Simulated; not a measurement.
# WS2/WS2/WS2 (multilayer of trigonal-prismatic sheets): band gap by G0W0 on PBE, part 2 of 3

Aim: the quasiparticle gap of WS2/WS2/WS2 (multilayer of trigonal-prismatic sheets), starting from PBE.

PBE, then G0W0 on it, plane waves, PAW. Known limits of the many-body steps: finite bands, screening cutoff and k mesh; no spin-orbit coupling in G0W0; screening cutoff under 40 eV in some runs.

So far. Step 2 (Relaxation): The program's warnings for this run: band table not solved further. Step 3 (Bands along the symmetry lines): Over mesh and path the gap is 1.134 eV, from k = Γ to k = (0.167, 0.167, 0.000). The least direct gap found is 1.852 eV, at k = (0.333, 0.333, 0.000). On the 9×9×1 mesh alone the same run gives 1.236 eV, so that mesh misses an edge of PBE: 1.236 − 1.134 = +0.102 eV.

### Step 4. The quasiparticle correction

G0W0 replaces the xc potential by a self-energy built once from the orbitals of the start. Levels are corrected in the window of bands that the input names, at points of the mesh.

This step: G0W0 on PBE, plane waves, PAW.

input.yaml

```yaml
crystal:
  lattice:
    - [3.1558784816, 0.0, 0.0]
    - [-1.5779392408, 2.7330709363, 0.0]
    - [0.0, 0.0, 53.8]
  atoms:
    - { symbol: W, position: [0.3333333333, 0.6666666667, 0.3870100169] }
    - { symbol: S, position: [0.6666666667, 0.3333333333, 0.4162776184] }
    - { symbol: S, position: [0.6666666667, 0.3333333333, 0.3577055322] }
    - { symbol: W, position: [0.6666666667, 0.3333333333, 0.5] }
    - { symbol: S, position: [0.3333333333, 0.6666666667, 0.5292536339] }
    - { symbol: S, position: [0.3333333333, 0.6666666667, 0.4707463661] }
    - { symbol: W, position: [0.3333333333, 0.6666666667, 0.6129899831] }
    - { symbol: S, position: [0.6666666667, 0.3333333333, 0.6422944678] }
    - { symbol: S, position: [0.6666666667, 0.3333333333, 0.5837223816] }
  periodic: [true, true, false]
kpoints:
  mp_grid: { grid: [9, 9, 1] }
hamiltonian:
  xc: pbe
scf:
  occupations: { method: fixed }
  convergence: { dr2_threshold: 1.0e-10 }
gw:
  n_empty_bands: 617
  ecut_chi: 70.0
  qp_bands: [v3, c3]
  qp_kpoints: band_edges
  screening: { model: contour_deformation }
```

The run is started by

```
$ dft run input.yaml --threads 3 --pin off --max-ram 92160MiB --backend cuda --events-out ev --progress --plain --runs-dir out --devices 1 --max-vram 13GiB
```

Numbers of over 12 decimals in the logs are rounded to 6 here.

Output:

```text
GPUs: using 1 of 1 available (devices: 1).
[...]
GPU FFT provider: cuFFT
GPU libraries: cuBLAS 13.8.2, cuFFT 12.4.0, cuSOLVER 12.3.4
Crystal: 9 atoms, lattice volume = 464.038 Å³
Basis set: ecut = 420 eV, 8963 PW (Γ)
Bands: 48, of which v1, the nominal top of the filled ones, is band 39 counted from 1 (38 counted from 0)
Symmetry: 12 space group operations
[...]
k-points: 12 of 81 (time reversal used)
[...]
GPU buffer pool allocated for 207360 grid points (all kernels)
[...]
SCF iter   1: F=—  HF=-36574.124463 eV  |F-HF|=—  |Δ(HF+E_count)|=         —  Δρ=3.19e-3  dr2=6.32e-2  ethr=1.77e-3  ⟨swp⟩=7.2  Hψ=3128  notcnv=0  defer=71
[...]
SCF iter  12: F=-36574.142713 eV  HF=-36574.142713 eV  |F-HF|=7.49e-10  |Δ(HF+E_count)|=  3.27e-10  Δρ=6.01e-8  dr2=1.75e-11  ethr=1.00e-12  ⟨swp⟩=18.4  Hψ=3342  notcnv=0
SCF 1 converged in 12 iterations: F = -36574.142713 eV  dr2 = 1.75e-11
[...]
the band table was solved once the SCF had ended and its energy, with any forces and stress, was formed, with the checks that follow a solve (3101 applications of the Hamiltonian). They found nothing against the state; the energy, forces and stress were not computed again (output.eigenvalues in the input reference)
[...]
WARN: eigensolver did not converge (k=1): 2 band(s) unlocked after 6 eigensolves, warm-restarted (20 sweeps on the last) at ethr=1.23e-11 eV (storage-precision floor; scheduled 1.00e-12 eV) (lowest unlocked band 659, counted from 0; max residual 1.62e-2 eV among the unlocked bands, 1.62e-2 eV over every band; other slots of this pass that fall short are told together in one closing line; warning suppressed until the next SCF loop or pass starts)
WARN: eigensolver did not converge in 2 slots of this pass, the one above among them; of largest residual over every band (k=1): 2 band(s) unlocked (lowest unlocked band 659, counted from 0; max residual 1.62e-2 eV among the unlocked bands, 1.62e-2 eV over every band); of lowest unlocked band (k=1): band 659
G₀W₀ screening: q 1/12
[... further progress lines ...]
[...]
SCF converged after 12 iterations
Free energy (F): -36574.142713 eV
[...]
Internal energy: -36574.142713 eV  (E = F + TS)
E sigma→0 (E₀):  -36574.142713 eV
Fermi energy:    -5.134113 eV
[...]
--- Band table (eV; the first three rows and the last of 12) ---
  k-point 0: bands = [... 35 lower, -7.0384, -6.1022, -5.5018, -5.1341, -2.7774, -2.7774, -2.7693, -2.7693, ... 5 higher]
  k-point 1: bands = [... 35 lower, -6.7115, -6.1268, -5.7084, -5.5019, -3.0879, -3.0232, -2.9260, -2.9014, ... 5 higher]
  k-point 2: bands = [... 35 lower, -6.9597, -6.4744, -6.3952, -6.3846, -3.6290, -3.3655, -3.1822, -3.0791, ... 5 higher]
  k-point 11: bands = [... 35 lower, -8.0292, -5.7929, -5.7035, -5.6222, -3.7698, -3.7564, -3.7563, -2.9129, ... 5 higher]
--- G₀W₀: contour deformation, 7 samples at zero and on the imaginary axis and 2 off it, 81 q-points, 617 empty bands' worth ---
  eigenvalues of the whole cell's RPA ε∞ on this k-mesh (on a slab, of 1 + 4πα/V) = 1.2823, 5.3810, 5.3810; static W/v taken at q = 0 is 0.326765
  band pass: the eigensolver left bands unlocked in 2 slots; of largest residual, k=1: 1 band unlocked, the lowest band 660 (counted from 1), max residual 1.62e-2 eV over all its bands; `*` marks the rows of those k-points, and any row can be off: every row's sums read bands of every k-point
  gw.qp_kpoints: band_edges: 9 of 12 stored k-points solved, in 1 pass; an edge of the gap read off the rows below is read off those points alone
    valence top: of the k-points left out ik 8 came nearest to being solved in a further pass, in band 39 (counted from 1, as in the quasiparticle table): it holds the edge there only if its correction is more favourable than any solved in that band by at least 1.060 eV; those differ by 0.108 eV
    conduction bottom: of the k-points left out ik 3 came nearest to being solved in a further pass, in band 40 (counted from 1, as in the quasiparticle table): it holds the edge there only if its correction is more favourable than any solved in that band by at least 0.560 eV; those differ by 0.171 eV
    ik  band        ε_KS         Σx   Σc(E_QP)       V_xc       Z   E_QP_lin       E_QP  E_QP is
     0    37     -6.1022   -18.2738     1.1104   -17.0196  0.7473    -6.2464    -6.2460  root
     0    38     -5.5018   -18.8974     0.9773   -17.8381  0.7519    -5.5838    -5.5837  root
     0    39     -5.1341   -19.3180     0.7082   -18.5979  0.7543    -5.1460    -5.1460  root
     0    40     -2.7774   -13.7733    -3.9624   -18.3702  0.7537    -2.1348    -2.1429  root
     0    41     -2.7774   -13.7733    -3.9624   -18.3702  0.7537    -2.1348    -2.1429  root
     0    42     -2.7693   -13.7988    -3.8974   -18.3351  0.7490    -2.1215    -2.1304  root
     1    37     -6.1268   -18.5752     1.1471   -17.2989  0.7470    -6.2564    -6.2561  root *
     1    38     -5.7084   -19.0505     1.0876   -17.8791  0.7504    -5.7924    -5.7922  root *
     1    39     -5.5019   -19.2437     0.8852   -18.3250  0.7529    -5.5354    -5.5353  root *
     1    40     -3.0879   -13.5424    -3.7227   -17.8182  0.7477    -2.5282    -2.5348  root *
     1    41     -3.0232   -13.4751    -3.7436   -17.7886  0.7462    -2.4460    -2.4532  root *
     1    42     -2.9260   -13.6486    -3.8808   -18.1338  0.7496    -2.3135    -2.3216  root *
     2    37     -6.4744   -18.9707     1.3111   -17.5482  0.7438    -6.5860    -6.5858  root
     2    38     -6.3952   -19.0636     1.3043   -17.6486  0.7436    -6.5060    -6.5057  root
     2    39     -6.3846   -19.0644     1.2775   -17.6908  0.7461    -6.4809    -6.4807  root
     2    40     -3.6290   -13.2114    -3.6355   -17.3358  0.7573    -3.1358    -3.1400  root
     2    41     -3.3655   -13.3101    -3.7047   -17.5390  0.7523    -2.8358    -2.8413  root
     2    42     -3.1822   -14.3766    -3.7478   -18.7002  0.7474    -2.5995    -2.6065  root
     5    37     -6.2968   -19.0631     1.2525   -17.7011  0.7448    -6.4066    -6.4064  root
     5    38     -6.1532   -19.2002     1.2412   -17.8642  0.7461    -6.2481    -6.2479  root
     5    39     -6.1153   -19.1953     1.1547   -17.9712  0.7486    -6.1849    -6.1848  root
     5    40     -3.6572   -13.2580    -3.5246   -17.2781  0.7571    -3.1574    -3.1617  root
     5    41     -3.4304   -13.3773    -3.6161   -17.5290  0.7528    -2.8894    -2.8949  root
     5    42     -3.1744   -13.6753    -3.7657   -18.0079  0.7508    -2.6009    -2.6076  root
     6    37     -6.6626   -19.3829     1.4620   -17.8207  0.7432    -6.7630    -6.7628  root
     6    38     -6.6199   -19.4174     1.4318   -17.8754  0.7410    -6.7303    -6.7300  root
     6    39     -6.6012   -19.4426     1.4150   -17.9289  0.7430    -6.7000    -6.6998  root
     6    40     -3.8979   -13.3211    -3.5271   -17.3224  0.7604    -3.4200    -3.4236  root
     6    41     -3.6090   -13.5353    -3.6374   -17.6967  0.7549    -3.0800    -3.0851  root
     6    42     -3.3023   -14.0072    -3.8223   -18.3893  0.7511    -2.7362    -2.7425  root
     7    37     -6.5618   -18.8511     1.5029   -17.2051  0.7487    -6.7053    -6.7049  root *
     7    38     -6.4954   -18.9953     1.4480   -17.4057  0.7461    -6.6373    -6.6370  root *
     7    39     -6.4538   -19.1161     1.4105   -17.5856  0.7481    -6.5741    -6.5739  root *
     7    40     -3.4100   -14.1574    -3.8505   -18.5246  0.7540    -2.8882    -2.8933  root *
     7    41     -3.1793   -14.3834    -3.9164   -18.8520  0.7482    -2.6204    -2.6270  root *
     7    42     -2.9230   -15.0614    -4.0487   -19.6904  0.7434    -2.3345    -2.3428  root *
     9    37     -6.4877   -19.2560     1.3002   -17.8668  0.7463    -6.5767    -6.5766  root
     9    38     -6.4607   -19.2986     1.2993   -17.8996  0.7435    -6.5606    -6.5604  root
     9    39     -6.4553   -19.3122     1.3122   -17.9090  0.7454    -6.5464    -6.5462  root
     9    40     -3.7554   -13.4910    -3.5563   -17.5111  0.7606    -3.2880    -3.2916  root
     9    41     -3.4415   -13.6026    -3.6567   -17.7631  0.7553    -2.9328    -2.9377  root
     9    42     -3.0414   -13.9462    -3.8010   -18.2818  0.7499    -2.5004    -2.5068  root
    10    37     -6.1704   -18.5927     0.9687   -17.5240  0.7520    -6.2705    -6.2703  root
    10    38     -6.0777   -18.7897     0.9318   -17.7642  0.7499    -6.1716    -6.1714  root
    10    39     -6.0060   -18.9625     0.9052   -17.9894  0.7522    -6.0740    -6.0739  root
    10    40     -3.3604   -15.5154    -3.7310   -19.7899  0.7498    -2.8113    -2.8169  root
    10    41     -3.2725   -15.6496    -3.7561   -19.9725  0.7462    -2.6992    -2.7058  root
    10    42     -3.2022   -15.8692    -3.8005   -20.2417  0.7466    -2.6235    -2.6303  root
    11    37     -5.7929   -18.5937     0.6409   -17.8794  0.7552    -5.8663    -5.8662  root
    11    38     -5.7035   -18.7706     0.6012   -18.1036  0.7528    -5.7693    -5.7692  root
    11    39     -5.6222   -18.9714     0.5744   -18.3608  0.7547    -5.6585    -5.6584  root
    11    40     -3.7698   -15.8590    -3.5171   -19.9233  0.7570    -3.2179    -3.2227  root
    11    41     -3.7564   -15.8553    -3.5057   -19.9285  0.7529    -3.1835    -3.1890  root
    11    42     -3.7563   -15.8586    -3.5058   -19.9319  0.7529    -3.1833    -3.1888  root
```

It took 2.9 min on 1 × NVIDIA H100 80GB HBM3 (shared by 6 runs) with 3 threads of AMD EPYC 7R13 (Zen 3), shared host; peak memory 3.4 GiB; 5.2 min of CPU time.

Numbers from this step:

- bands summed: 656
- plane waves in the screening matrix: 601
- q-points in the mesh: 81
- G0W0 gap over the corrected points: 1.722 eV
- k of the valence top: 0, 0, 0
- k of the conduction bottom: 0.1111, 0.2222, 0
- starting gap on the mesh: 1.236 eV
- Z at the valence top: 0.7543
- Z at the conduction bottom: 0.7604
- least direct G0W0 gap over the corrected points: 2.436 eV

Over 9 of 12 irreducible mesh points the G0W0 gap is 1.722 eV, from k = Γ to k = (0.111, 0.222, 0.000). The PBE gap of this run on the mesh is 1.236 eV. The two states that bound the G0W0 gap lie that far apart at the start, so the correction of the gap is 1.722 − 1.236 = +0.486 eV. The program's warnings for this run: eigensolver not converged.

Labels follow the order of the start: v1 is the top filled band, c1 the lowest empty one; levels that stay degenerate share a row, the window can cut a multiplet, doubted levels are not marked in this list, bands outside the window were not corrected, and the list may be a part of the corrected levels. Levels before and after the correction, in eV, zero at the valence-band top of each column:

|  | conduction bottom | valence top |
| --- | --- | --- |
| Kohn-Sham | 1.24 | 0.00 |
| G0W0 | 1.72 | 0.00 |

```
                        level  occupation  energy (eV)
Kohn-Sham                Γ v3           2       -0.968
Kohn-Sham                Γ v2           2       -0.368
Kohn-Sham                Γ v1           2        0.000
Kohn-Sham             Γ c1-c2           0        2.357
Kohn-Sham                Γ c3           0        2.365
Kohn-Sham  (0.111 0.222 0) v3           2       -1.529
Kohn-Sham  (0.111 0.222 0) v2           2       -1.486
Kohn-Sham  (0.111 0.222 0) v1           2       -1.467
Kohn-Sham  (0.111 0.222 0) c1           0        1.236
Kohn-Sham  (0.111 0.222 0) c2           0        1.525
Kohn-Sham  (0.111 0.222 0) c3           0        1.832
     G0W0                Γ v3           2       -1.100
     G0W0                Γ v2           2       -0.438
     G0W0                Γ v1           2        0.000
     G0W0             Γ c1-c2           0        3.003
     G0W0                Γ c3           0        3.016
     G0W0  (0.111 0.222 0) v3           2       -1.617
     G0W0  (0.111 0.222 0) v2           2       -1.584
     G0W0  (0.111 0.222 0) v1           2       -1.554
     G0W0  (0.111 0.222 0) c1           0        1.722
     G0W0  (0.111 0.222 0) c2           0        2.061
     G0W0  (0.111 0.222 0) c3           0        2.403
```

The parts of the quasiparticle energy for the two states that bound the G0W0 gap, in eV on the run's own scale (QP = start + Σx + Σc − Vxc, with Σc at the quasiparticle energy):

| edge | k | band | start | Σx | Σc | Vxc | Z | QP |
| --- | --- | --- | --- | --- | --- | --- | --- | --- |
| valence top | Γ | 39 | −5.134 | −19.318 | 0.708 | −18.598 | 0.754 | −5.146 |
| conduction bottom | (0.111, 0.222, 0.000) | 40 | −3.898 | −13.321 | −3.527 | −17.322 | 0.760 | −3.424 |

(Continued in part 3 of 3.)

[Paths, hosts, dates, memory and timing lines, banners, echoed tables and standing remarks are left out of the program output.]

[Logs are printed without paths, hosts, clocks, repeated set-up lines and the standing remarks that a program may print on its own settings, such as how far it seeks lower states.]

[Runs of the session that timed out or met a known fault of the program may be left out.]

[Cells called generated may have been cut or substituted from an entry of the Crystallography Open Database or the Materials Project.]

[Hosts, paths, dates, database ids (printed as entryN), source tags and the programs' standing remarks are cut or masked in the printed files.]
